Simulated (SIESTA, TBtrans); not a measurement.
## Transport through 3 atomic layers of Ge(001) between CoSi2(001) leads (relaxed at zero bias, lead layers held)

Which level of theory is enough for the transmission of 3 atomic layers of Ge(001) between CoSi2(001) leads (relaxed at zero bias, lead layers held)? The current runs along the third cell vector; the first and last atoms are layers of the leads.

Program: SIESTA 5.4.2 and TBtrans 5.4.2. Level of theory: PBE, numerical atomic orbitals (DZP), PseudoDojo norm-conserving files converted to PSML; other levels are named step by step, in the first sound run; inputs show where later runs differ. Results are calculated unless marked as measured.

### Step 1. The structure

The cell holds 41 atoms: 12 Co, 26 Si and 3 Ge. Its edges and angles: a = 3.818 Å, b = 3.818 Å, c = 38.342 Å, α = 90.0°, β = 90.0°, γ = 90.0°. Regions: left electrode layer, 12 atoms (4 Co and 8 Si); scattering region, 17 atoms (4 Co, 10 Si and 3 Ge); right electrode layer, 12 atoms (4 Co and 8 Si). The structure's axis is c.

### Step 2. Relaxing the channel

The cell was put together by a script, and a conductance hangs on how the channel binds, so the channel relaxes first, in a cell of fixed length. The input lists the atoms that are held; the electrode layers are among them, since they must match the electrode run.

File RELAX.fdf:

```
SystemLabel RELAX
NumberOfAtoms 41
NumberOfSpecies 3
%block ChemicalSpeciesLabel
  1 27 Co
  2 14 Si
  3 32 Ge
%endblock ChemicalSpeciesLabel
LatticeConstant 1.0 Ang
%block LatticeVectors
  3.818377 0.000000 0.000000
  0.000000 3.818377 0.000000
  0.000000 0.000000 38.342000
%endblock LatticeVectors
AtomicCoordinatesFormat Ang
%block AtomicCoordinatesAndAtomicSpecies
  0.000000 0.000000 0.675000 1
  1.909188 0.000000 2.025000 2
  0.000000 1.909188 2.025000 2
  1.909188 1.909188 3.375000 1
  1.909188 0.000000 4.725000 2
  0.000000 1.909188 4.725000 2
  0.000000 0.000000 6.075000 1
  1.909188 0.000000 7.425000 2
  0.000000 1.909188 7.425000 2
  1.909188 1.909188 8.775000 1
  1.909188 0.000000 10.125000 2
  0.000000 1.909188 10.125000 2
  0.000000 0.000000 11.475000 1
  1.909188 0.000000 12.825000 2
  0.000000 1.909188 12.825000 2
  1.909188 1.909188 14.175000 1
  1.909188 0.000000 15.525000 2
  0.000000 1.909188 15.525000 2
  0.000000 0.000000 16.975000 3
  1.909188 0.000000 18.496000 3
  1.909188 1.909188 20.017000 3
  1.909188 0.000000 21.467000 2
  0.000000 1.909188 21.467000 2
  0.000000 0.000000 22.817000 1
  1.909188 0.000000 24.167000 2
  0.000000 1.909188 24.167000 2
  1.909188 1.909188 25.517000 1
  1.909188 0.000000 26.867000 2
  0.000000 1.909188 26.867000 2
  0.000000 0.000000 28.217000 1
  1.909188 0.000000 29.567000 2
  0.000000 1.909188 29.567000 2
  1.909188 1.909188 30.917000 1
  1.909188 0.000000 32.267000 2
  0.000000 1.909188 32.267000 2
  0.000000 0.000000 33.617000 1
  1.909188 0.000000 34.967000 2
  0.000000 1.909188 34.967000 2
  1.909188 1.909188 36.317000 1
  1.909188 0.000000 37.667000 2
  0.000000 1.909188 37.667000 2
%endblock AtomicCoordinatesAndAtomicSpecies
XC.Functional GGA
XC.Authors PBE
PAO.BasisSize DZP
PAO.EnergyShift 0.01 Ry
PAO.SplitNorm 0.15
Mesh.Cutoff 200 Ry
ElectronicTemperature 1200 K
Spin non-polarized
MaxSCFIterations 100
SCF.MustConverge false
SCF.DM.Tolerance 0.001
SCF.H.Tolerance 0.01 eV
SCF.Mixer.Method Pulay
SCF.Mixer.Weight 0.1
SCF.Mixer.History 8
WriteMullikenPop 1
%block kgrid.MonkhorstPack
  4 0 0 0.0
  0 4 0 0.0
  0 0 1 0.0
%endblock kgrid.MonkhorstPack
Diag.ParallelOverK true
MD.TypeOfRun Broyden
MD.Steps 14
MD.MaxForceTol 0.1 eV/Ang
MD.MaxDispl 0.15 Ang
Geometry.Must.Converge false
WriteForces true
WriteMDXmol true
%block Geometry.Constraints
  atom [1 -- 12]
  atom [30 -- 41]
%endblock Geometry.Constraints
```

Run with:

```sh
$ OMP_NUM_THREADS=1 mpirun -n 4 siesta RELAX.fdf > relax.out
```

What it wrote:

```text
[set-up: chosen lines alone; mixer, timer, moment and ruler lines and repeats of a warning are left out throughout]
                           *  WELCOME TO SIESTA  *
reinit: Reading from file RELAX.fdf
reinit: System Label: RELAX
Semicore shell(s) with  8 electrons included in the valence for Co
Semicore shell(s) with 10 electrons included in the valence for Ge
%block PAO.Basis                 # Define Basis set
# WARNING: This information might be incomplete!
Co                    5                    # Species label, number of l-shells
 n=3   0   1                         # n, l, Nzeta
   2.290
   1.000
 n=4   0   2                         # n, l, Nzeta
   6.393      4.640
   1.000      1.000
 n=3   1   1                         # n, l, Nzeta
   2.537
   1.000
 n=4   1   1                         # n, l, Nzeta
   6.393
   1.000
 n=3   2   2                         # n, l, Nzeta
   3.921      2.439
   1.000      1.000
Si                    2                    # Species label, number of l-shells
 n=3   0   2                         # n, l, Nzeta
   5.392      3.847
   1.000      1.000
 n=3   1   2 P   1                   # n, l, Nzeta, Polarization, NzetaPol
   6.844      4.952
   1.000      1.000
Ge                    4                    # Species label, number of l-shells
 n=4   0   2                         # n, l, Nzeta
   5.264      3.748
   1.000      1.000
 n=4   1   2                         # n, l, Nzeta
   6.996      5.083
   1.000      1.000
 n=3   2   1                         # n, l, Nzeta
   2.782
   1.000
 n=4   2   1                         # n, l, Nzeta
   6.996
   1.000
%endblock PAO.Basis
siesta: System type = bulk
initatomlists: Number of atoms, orbitals, and projectors:     41   620   738
redata: Spin configuration                          = none
redata: Mesh Cutoff                                 =   200.0000 Ry
redata: Max. number of SCF Iter                     =      100
Total number of electrons:   350.000000
siesta: k-grid: Number of k-points = 11
  [ 1 -- 12 ]
  [ 30 -- 41 ]
                        Begin Broyden opt. move =      0
Attempting to read DM from file... Failed...
InitMesh: MESH = 36 x 36 x 360 = 466560
InitMesh: Mesh cutoff (required, used) =   200.000   243.645 Ry
[...]
iscf     Eharris(eV)        E_KS(eV)     FreeEng(eV)     dDmax    Ef(eV) dHmax(eV)
   scf:    1   -59449.880108   -60036.613483   -60037.328315  1.618941 -3.446976 33.741111
   scf:    2   -60002.321635   -60151.316852   -60151.720231  0.370733 -4.448371 82.904902
   scf:    3   -60184.107219   -60225.033930   -60225.421300  0.159295 -4.388085 27.103664
   scf:    4   -60120.372576   -60215.927167   -60216.301506  0.105114 -4.399192 38.207864
   scf:    5   -60236.090609   -60246.919422   -60247.318423  0.094846 -4.481757  7.174009
   scf:    6   -60247.944061   -60249.297343   -60249.677326  0.041807 -4.506054  4.161175
   scf:    7   -60248.636929   -60249.379931   -60249.765715  0.018495 -4.506708  5.569134
   scf:    8   -60249.848527   -60249.840283   -60250.226927  0.007114 -4.506767  1.383515
   scf:    9   -60250.383361   -60250.144840   -60250.534915  0.031902 -4.508601  1.211273
   scf:   10   -60250.413269   -60250.291684   -60250.682155  0.020210 -4.506717  0.585618
   scf:   11   -60250.481964   -60250.394716   -60250.787806  0.021025 -4.505803  0.458951
   scf:   12   -60250.461916   -60250.433081   -60250.827164  0.011414 -4.505184  0.367350
[... 183 or more further cycles, with the geometry moves between them ...]
   scf:   19   -60251.665095   -60251.665104   -60252.081396  0.000304 -4.487361  0.007027
SCF Convergence by DM+H criterion
max |DM_out - DM_in|         :     0.0003036504
max |H_out - H_in|      (eV) :     0.0070266094
SCF cycle converged after 19 iterations
[...]
siesta: E_KS(eV) =           -60251.6651
[...]
Max    0.108706    constrained
[...]
Begin Broyden opt. move =     10
[...]
InitMesh: MESH = 36 x 36 x 360 = 466560
InitMesh: Mesh cutoff (required, used) =   200.000   243.645 Ry
[...]
iscf     Eharris(eV)        E_KS(eV)     FreeEng(eV)     dDmax    Ef(eV) dHmax(eV)
   scf:    1   -60250.038746   -60251.125837   -60251.534994  0.012464 -4.487763  5.062497
   scf:    2    42539.590724   -26025.905967   -26026.851823  1.691140 -3.203363**********
   scf:    3   -60296.050139   -60249.835003   -60250.263892  1.686179 -4.487866 10.066418
   scf:    4   -60249.815214   -60251.031658   -60251.448477  0.024124 -4.487527  6.094197
   scf:    5   -60251.513325   -60251.591450   -60252.007768  0.009553 -4.488437  2.224263
   scf:    6   -60251.654774   -60251.629720   -60252.045550  0.001733 -4.488389  1.424848
   scf:    7   -60251.657942   -60251.645379   -60252.061317  0.000823 -4.488296  1.164741
   scf:    8   -60251.663207   -60251.655122   -60252.071289  0.000428 -4.488165  0.837608
   scf:    9   -60251.664179   -60251.660039   -60252.076324  0.000354 -4.488039  0.612151
   scf:   10   -60251.665259   -60251.665518   -60252.082104  0.000875 -4.487608  0.012127
   scf:   11   -60251.665505   -60251.665514   -60252.082108  0.000044 -4.487589  0.009270
SCF Convergence by DM+H criterion
max |DM_out - DM_in|         :     0.0000441809
max |H_out - H_in|      (eV) :     0.0092699274
SCF cycle converged after 11 iterations
[...]
siesta: E_KS(eV) =           -60251.6655
[...]
Max    0.061827    constrained
[...]
outcoor: Relaxed atomic coordinates (Ang):
[...]
siesta: Final energy (eV):
siesta:  Band Struct. =   -9752.809364
siesta:       Kinetic =   28800.953336
siesta:       Hartree =   22643.887561
siesta:         Edftu =       0.000000
siesta:       Eso     =       0.000000
siesta:    Ext. field =       0.000000
siesta:         Exch. =  -11412.588564
siesta:         Corr. =    -666.134327
siesta:     Bulk bias =       0.000000
siesta:   Exch.-corr. =  -12078.722891
siesta:  Ion-electron =  -74576.144764
siesta:       Ion-ion =  -25041.638756
siesta:       Ekinion =       0.000000
siesta: D3 dispersion =       0.000000
siesta:         Total =  -60251.665514
siesta:         Fermi =      -4.487589
[...]
WARNING: BASIS_ENTHALPY and BASIS_HARRIS_ENTHALPY files are deprecated. They will be removed in future releases.
[...]
Job completed
Job completed
```

It took 14 min on 4 MPI ranks of Arm Neoverse V2, shared host; peak memory 1.6 GiB.

Relaxation path:

```csv
step,energy less that of the first step (eV)
1,0.0000
2,-0.4321
3,-0.7575
4,-0.8311
5,-0.9481
6,-1.0519
7,-1.1281
8,-1.1749
9,-1.1834
10,-1.1934
```

The atoms that moved most (Å):

```csv
atom,dx,dy,dz,length
Si22,0.000,0.000,0.383,0.383
Si17,0.000,0.000,-0.372,0.372
Si23,0.000,0.000,0.242,0.242
Si18,0.000,0.000,-0.237,0.237
Si25,0.000,0.000,0.216,0.216
Si14,0.000,0.000,-0.186,0.186
Si26,0.000,0.000,0.184,0.184
Co24,0.000,0.000,0.158,0.158
```

Numbers from this step:

```
free energy                            : -60252.0821 eV
Fermi energy                           : -4.488 eV
orbitals                               : 620
largest force component on a free atom : 0.06183 eV/Å
geometry steps                         : 11
```

The path lists 10 of the run's 11 geometries; the energy of the last one is missing from the table. From the first geometry to the last the energy changes by -1.19 eV.

### Step 3. One principal layer of the lead

This step: PBE, numerical atomic orbitals (DZP), PseudoDojo norm-conserving files converted to PSML; periodic bulk run (SIESTA 5.4.2).

System of this step: principal layer of the lead. The cell holds 12 atoms: 4 Co and 8 Si. Cell: a = 3.818 Å, b = 3.818 Å, c = 10.800 Å, α = 90.0°, β = 90.0°, γ = 90.0°. The structure's axis is c.

The half-infinite leads enter through self-energies, which come from the Hamiltonian of one bulk principal layer. This run also gives the lead's Fermi level, to which the junction is matched.

File ELEC.fdf:

```
SystemLabel ELEC
NumberOfAtoms 12
NumberOfSpecies 3
%block ChemicalSpeciesLabel
  1 27 Co
  2 14 Si
  3 32 Ge
%endblock ChemicalSpeciesLabel
LatticeConstant 1.0 Ang
%block LatticeVectors
  3.818377 0.000000 0.000000
  0.000000 3.818377 0.000000
  0.000000 0.000000 10.800000
%endblock LatticeVectors
AtomicCoordinatesFormat Ang
%block AtomicCoordinatesAndAtomicSpecies
  0.000000 0.000000 0.675000 1
  1.909188 0.000000 2.025000 2
  0.000000 1.909188 2.025000 2
  1.909188 1.909188 3.375000 1
  1.909188 0.000000 4.725000 2
  0.000000 1.909188 4.725000 2
  0.000000 0.000000 6.075000 1
  1.909188 0.000000 7.425000 2
  0.000000 1.909188 7.425000 2
  1.909188 1.909188 8.775000 1
  1.909188 0.000000 10.125000 2
  0.000000 1.909188 10.125000 2
%endblock AtomicCoordinatesAndAtomicSpecies
XC.Functional GGA
XC.Authors PBE
PAO.BasisSize DZP
PAO.EnergyShift 0.01 Ry
PAO.SplitNorm 0.15
Mesh.Cutoff 300 Ry
ElectronicTemperature 300 K
Spin non-polarized
MaxSCFIterations 200
SCF.MustConverge true
SCF.DM.Tolerance 0.0001
SCF.H.Tolerance 0.001 eV
SCF.Mixer.Method Pulay
SCF.Mixer.Weight 0.05
SCF.Mixer.History 10
WriteMullikenPop 1
%block kgrid.MonkhorstPack
  8 0 0 0.0
  0 8 0 0.0
  0 0 10 0.0
%endblock kgrid.MonkhorstPack
Diag.ParallelOverK true
TS.HS.Save true
TS.DE.Save true
```

Run with:

```sh
$ OMP_NUM_THREADS=1 mpirun -n 4 siesta ELEC.fdf > periodic.lead.out
```

What it wrote:

```text
[set-up: chosen lines alone; mixer, timer, moment and ruler lines and repeats of a warning are left out throughout]
                           *  WELCOME TO SIESTA  *
reinit: Reading from file ELEC.fdf
reinit: System Label: ELEC
Semicore shell(s) with  8 electrons included in the valence for Co
Semicore shell(s) with 10 electrons included in the valence for Ge
%block PAO.Basis                 # Define Basis set
# WARNING: This information might be incomplete!
Co                    5                    # Species label, number of l-shells
 n=3   0   1                         # n, l, Nzeta
   2.290
   1.000
 n=4   0   2                         # n, l, Nzeta
   6.393      4.640
   1.000      1.000
 n=3   1   1                         # n, l, Nzeta
   2.537
   1.000
 n=4   1   1                         # n, l, Nzeta
   6.393
   1.000
 n=3   2   2                         # n, l, Nzeta
   3.921      2.439
   1.000      1.000
Si                    2                    # Species label, number of l-shells
 n=3   0   2                         # n, l, Nzeta
   5.392      3.847
   1.000      1.000
 n=3   1   2 P   1                   # n, l, Nzeta, Polarization, NzetaPol
   6.844      4.952
   1.000      1.000
Ge                    4                    # Species label, number of l-shells
 n=4   0   2                         # n, l, Nzeta
   5.264      3.748
   1.000      1.000
 n=4   1   2                         # n, l, Nzeta
   6.996      5.083
   1.000      1.000
 n=3   2   1                         # n, l, Nzeta
   2.782
   1.000
 n=4   2   1                         # n, l, Nzeta
   6.996
   1.000
%endblock PAO.Basis
siesta: System type = bulk
initatomlists: Number of atoms, orbitals, and projectors:     12   180   216
redata: Spin configuration                          = none
redata: Mesh Cutoff                                 =   300.0000 Ry
redata: Max. number of SCF Iter                     =      200
Total number of electrons:   100.000000
siesta: k-grid: Number of k-points = 360
Attempting to read DM from file... Failed...
InitMesh: MESH = 40 x 40 x 120 = 192000
InitMesh: Mesh cutoff (required, used) =   300.000   303.294 Ry
[...]
iscf     Eharris(eV)        E_KS(eV)     FreeEng(eV)     dDmax    Ef(eV) dHmax(eV)
   scf:    1   -17336.804356   -17513.898288   -17513.916211  1.617248 -3.523756 27.320898
   scf:    2   -17588.648639   -17556.135312   -17556.146834  0.121658 -4.101057 16.352059
   scf:    3   -17581.732503   -17578.272632   -17578.281596  0.139563 -4.805330  1.008269
   scf:    4   -17577.541704   -17578.135657   -17578.142839  0.069193 -4.886123  1.768895
   scf:    5   -17578.685868   -17578.592527   -17578.602638  0.065020 -4.789365  0.022102
   scf:    6   -17578.592077   -17578.592330   -17578.602472  0.000176 -4.788233  0.047811
   scf:    7   -17578.592452   -17578.592639   -17578.602754  0.002239 -4.790715  0.028105
   scf:    8   -17578.591873   -17578.592463   -17578.602660  0.000478 -4.787688  0.042551
mix: Pulay -- inversion failed, > SVD [rank/size] 4 / 7
   scf:    9   -17578.592739   -17578.592683   -17578.602829  0.000303 -4.789594  0.002075
   scf:   10   -17578.592682   -17578.592683   -17578.602830  0.000012 -4.789561  0.001275
   scf:   11   -17578.592683   -17578.592683   -17578.602830  0.000005 -4.789559  0.001184
   scf:   12   -17578.592685   -17578.592684   -17578.602829  0.000011 -4.789621  0.002478
   scf:   13   -17578.592679   -17578.592681   -17578.602830  0.000047 -4.789510  0.000225
SCF Convergence by DM+H criterion
max |DM_out - DM_in|         :     0.0000471355
max |H_out - H_in|      (eV) :     0.0002252074
SCF cycle converged after 13 iterations
[...]
siesta: E_KS(eV) =           -17578.5927
[...]
Max    0.000006    constrained
[...]
siesta: Final energy (eV):
siesta:  Band Struct. =   -2894.542474
siesta:       Kinetic =    7741.752893
siesta:       Hartree =    6488.303099
siesta:         Edftu =       0.000000
siesta:       Eso     =       0.000000
siesta:    Ext. field =       0.000000
siesta:         Exch. =   -3214.535446
siesta:         Corr. =    -186.558356
siesta:     Bulk bias =       0.000000
siesta:   Exch.-corr. =   -3401.093802
siesta:  Ion-electron =  -20954.145158
siesta:       Ion-ion =   -7453.409713
siesta:       Ekinion =       0.000000
siesta: D3 dispersion =       0.000000
siesta:         Total =  -17578.592681
siesta:         Fermi =      -4.789510
[...]
WARNING: BASIS_ENTHALPY and BASIS_HARRIS_ENTHALPY files are deprecated. They will be removed in future releases.
[...]
Mulliken Atomic Populations:
Atom #   charge [q] valence [e]  Species
     1     0.385471   16.614529  Co
     2    -0.192736    4.192736  Si
     3    -0.192736    4.192736  Si
     4     0.385471   16.614529  Co
     5    -0.192736    4.192736  Si
     6    -0.192736    4.192736  Si
     7     0.385471   16.614529  Co
     8    -0.192736    4.192736  Si
     9    -0.192736    4.192736  Si
    10     0.385471   16.614529  Co
    11    -0.192736    4.192736  Si
    12    -0.192735    4.192735  Si
--------------------
 Total    -0.000000
[...]
Job completed
Job completed
```

The job ended after 48 s (4 MPI ranks; peak memory 0.95 GiB).

Numbers from this step:

| Quantity | Value |
| --- | --- |
| free energy | -17578.6028 eV |
| Fermi energy | -4.790 eV |
| orbitals | 180 |
| largest coupling past the next principal layer | 0 eV |

SIESTA lists orbital radii in bohr. The longest on the lead's atoms, 6.84 bohr, is 3.62 Å, so two such orbitals overlap up to 7.24 Å; the nearest atoms of layers two apart are 12.30 Å apart. The projectors of the pseudopotentials let the Hamiltonian reach a little farther than the overlap.

A principal layer may touch only the next one. The stored Hamiltonian has no element past the next layer.

(Continued in part 2 of 3.)

[Logs are printed without paths, hosts, clocks, repeated set-up lines and the standing remarks that a program may print on its own settings, such as how far it seeks lower states.]

[Hosts, paths, dates, database ids (printed as entryN), source tags and the programs' standing remarks are cut or masked in the printed files.]

[The hand estimate by Mott's formula is printed only where it lies within 25 % of the full integral.]
